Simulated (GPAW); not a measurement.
Entries from a set of simulations; values are calculated unless marked as measured.

## 1T-MnBr2 monolayer: work function by functional and basis

The cell holds 3 atoms: 2 Br and 1 Mn. Its edges and angles: a = 3.895 Å, b = 3.895 Å, c = 19.016 Å, α = 90.0°, β = 90.0°, γ = 120.0°. Vacuum lies along c.

- method: GPAW, PAW setups; slab in vacuum (and 2 further levels or steps)
- program: GPAW 26.7.0
- settings of one run: mode pw, cutoff 400 eV, PBE, k mesh (9, 9), fermi-dirac smearing, smearing width 0.05 eV, nbands 160, dipole on, probe 5.8 Å, vac 8 Å, collinear spin, starting moments 0 4 0 μB
- cost: 9 runs, 28 min in all on 1 thread of Arm Neoverse V1, shared host (the runs of this entry)
- notes: Work functions of a gapped slab move with the place of the Fermi level in the gap; over the runs without a planted fault the highest filled level on the mesh lies 5.93 (revPBE) to 6.30 eV (vdW-DF2) under the upper vacuum level. One magnetic start was tried; another order may lie lower. The layer’s cell and atoms come from the relaxation; spin-orbit coupling and temperature are left out.
- work function, both faces (Fermi level placed in the gap by the smearing): 5.19 eV
- ionisation energy from the upper face (highest filled level on the mesh): 5.98 eV
- electron affinity from the upper face (lowest empty Kohn-Sham level on the mesh): 4.38 eV
- dipole along the normal: -2.9e-5 e Å, near the numerical noise

With plane waves and PBE the ionisation energy from the upper face is 5.98 eV and the Kohn-Sham electron affinity 4.38 eV. The levels nearest the Fermi level on the mesh lie 1.61 eV apart, so the slab is gapped there: the smearing puts the Fermi level inside the gap, and from either face the ionisation energy is the work function plus 0.79 eV. Both are Kohn-Sham levels on the mesh, and semilocal gaps are too small, so the affinity tends to come out too large and the ionisation energy too small.

[Hosts, paths, dates, database ids (printed as entryN), source tags and the programs' standing remarks are cut or masked in the printed files.]
